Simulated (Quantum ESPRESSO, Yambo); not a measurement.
AlN (honeycomb monolayer), treated twice.

The cell holds 2 atoms: 1 Al and 1 N. Cell: a = 3.127 Å, b = 3.127 Å, c = 14.000 Å, α = 90.0°, β = 90.0°, γ = 120.0°. Vacuum lies along c.

```xyz
2
Lattice="3.1272 0.0000 0.0000 -1.5636 2.7082 0.0000 0.0000 0.0000 14.0000" Properties=species:S:1:pos:R:3
Al    0.0000    1.8055    7.0000
N     1.5636    0.9027    7.0000
```

The structure was relaxed with PBE. The runs that relaxed it are not among those shown.

The first (Yambo, G0W0 on PBE, norm-conserving files, 6×6×1 mesh, 59 bands, screening to 129.3 eV, Godby-Needs plasmon pole) moved the gap on the mesh from 2.91 eV to 5.06 eV.

What gap does the second give (Yambo, evGW0 on PBE, norm-conserving files, 6×6×1 mesh, 59 bands, screening to 129.3 eV, Godby-Needs plasmon pole, carried to self-consistency)?

5.29 eV, that is +0.24 eV from the first. Updating the levels in G widens the gap a little.

Wall times in the study that this comes from, which may hold more runs than are used here (PBE, AlN, 2 atoms, cutoff 72 Ry), all on 8 MPI ranks of Arm Neoverse V2, shared host:

| program | run | k-mesh | bands | wall time |
| --- | --- | --- | --- | --- |
| Quantum ESPRESSO's pw.x | SCF | 12×12×1 | – | 4.5 s |
| Quantum ESPRESSO's pw.x | states at fixed density | 6×6×1 | 59 | 3.2 s |

Each time is that of one step. Some steps read the files of earlier runs, which need not all be listed here.

[Paths, hosts, dates, memory and timing lines, banners, echoed tables and standing remarks are left out of the program output.]

[Logs are printed without paths, hosts, clocks, repeated set-up lines and the standing remarks that a program may print on its own settings, such as how far it seeks lower states.]

[Runs of the session that timed out or met a known fault of the program may be left out.]

[Hosts, paths, dates, database ids (printed as entryN), source tags and the programs' standing remarks are cut or masked in the printed files.]

[This study's Quantum ESPRESSO runs used version 7.5.]
